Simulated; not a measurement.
# 1T-IrSTe under TaSi2As4, AC: dipole of the cell against applied field, fitted and tested on a withheld row

System: 1T-IrSTe under TaSi2As4, AC, 1 Te, 1 Ir, 1 S, 4 As, 2 Si and 1 Ta in the cell. Cell as run: a = 3.633, b = 3.633, c = 33.177 Å, angles 90.0, 90.0, 120.0°, 10 atoms. From the study “Stack of 1T-IrSTe under TaSi2As4, shifted by two thirds of the diagonal in a perpendicular field”.

Method: plane-wave DFT, PBE-D3(BJ), built-in PAW; response to a field along the normal, atoms held. The program's warnings: xc potential rough in thin density. There is no gap over 0.03 eV, with or without the field. The first relaxation ran with spin and lost its moment, and the later runs have none; other magnetic states were not tried. Spin-orbit coupling is left out, which matters for the bands of elements this heavy. The outer anions sit over the metal atoms, one of several polytypes of such layers and not the lowest for every compound.

Computed values, one withheld:

```
applied field (V/Å)  dipole of the cell (e·Å)
              -0.25                   -0.3012
              -0.03                   -0.0567
                  0                   -0.0233
               0.03                    0.0100
               0.15                         ?
               0.25                    0.2547
```

Choose a law, fit it, and give the withheld dipole of the cell (applied field = 0.15 V/Å).

**Law.** In a weak field the induced dipole is proportional to the field, so the points should lie on a straight line whose intercept is the permanent dipole. In symbols, p = c0 + c1 F, with dipole of the cell in e·Å.

**Fit.** Least squares on 5 rows: the means are 0 for F and -0.0233 for the value; the sums about the means are Sxx = 0.1268 and Sxy = 0.140976. So c1 = Sxy/Sxx = 1.1118 and c0 = -0.0233 − c1 × 0 = -0.0233.

```
applied field (V/Å)  computed       fit  computed − fit
              -0.25   -0.3012  -0.30125         0.00005
              -0.03   -0.0567  -0.05665        -0.00005
                  0   -0.0233  -0.02330         0.00000
               0.03    0.0100   0.01005        -0.00005
               0.25    0.2547   0.25465         0.00005
```

The slope, 1.11 e Å²/V, is the response of the cell; times 14.40 eV Å it is a polarisability volume α of 16 Å³. Over the cell's area of 11.43 Å², 4πα/A = 17.6 Å, which in a slab model is d (1 − 1/ε).

**Prediction.** At applied field = 0.15 V/Å the law predicts 0.14347 e·Å. The computed value is 0.1434 e·Å, within one unit of its last digit of the prediction. The row lies between fitted rows, so this is an interpolation. The miss is of the size of the rounding of the printed values.

Wall times in the study that this comes from, which may hold more runs than are used here (PBE-D3(BJ), TaSi2TeAs4IrS, 10 atoms, k-mesh 18×18×1, cutoff 420 eV), all on 4 threads of Arm Neoverse V2, shared host:

| run | runs | wall time |
| --- | --- | --- |
| SCF, bands and DOS | 2 | 74 to 79 s each |
| SCF and bands | 4 | 53 to 55 s each |

[Logs are printed without paths, hosts, clocks, repeated set-up lines and the standing remarks that a program may print on its own settings, such as how far it seeks lower states.]

[Hosts, paths, dates, database ids (printed as entryN), source tags and the programs' standing remarks are cut or masked in the printed files.]

[Maps of the electrostatic potential energy from the program leave out the sawtooth potential of an applied field or a dipole correction, so their vacuum need not be flat; planar profiles and work functions include it.]
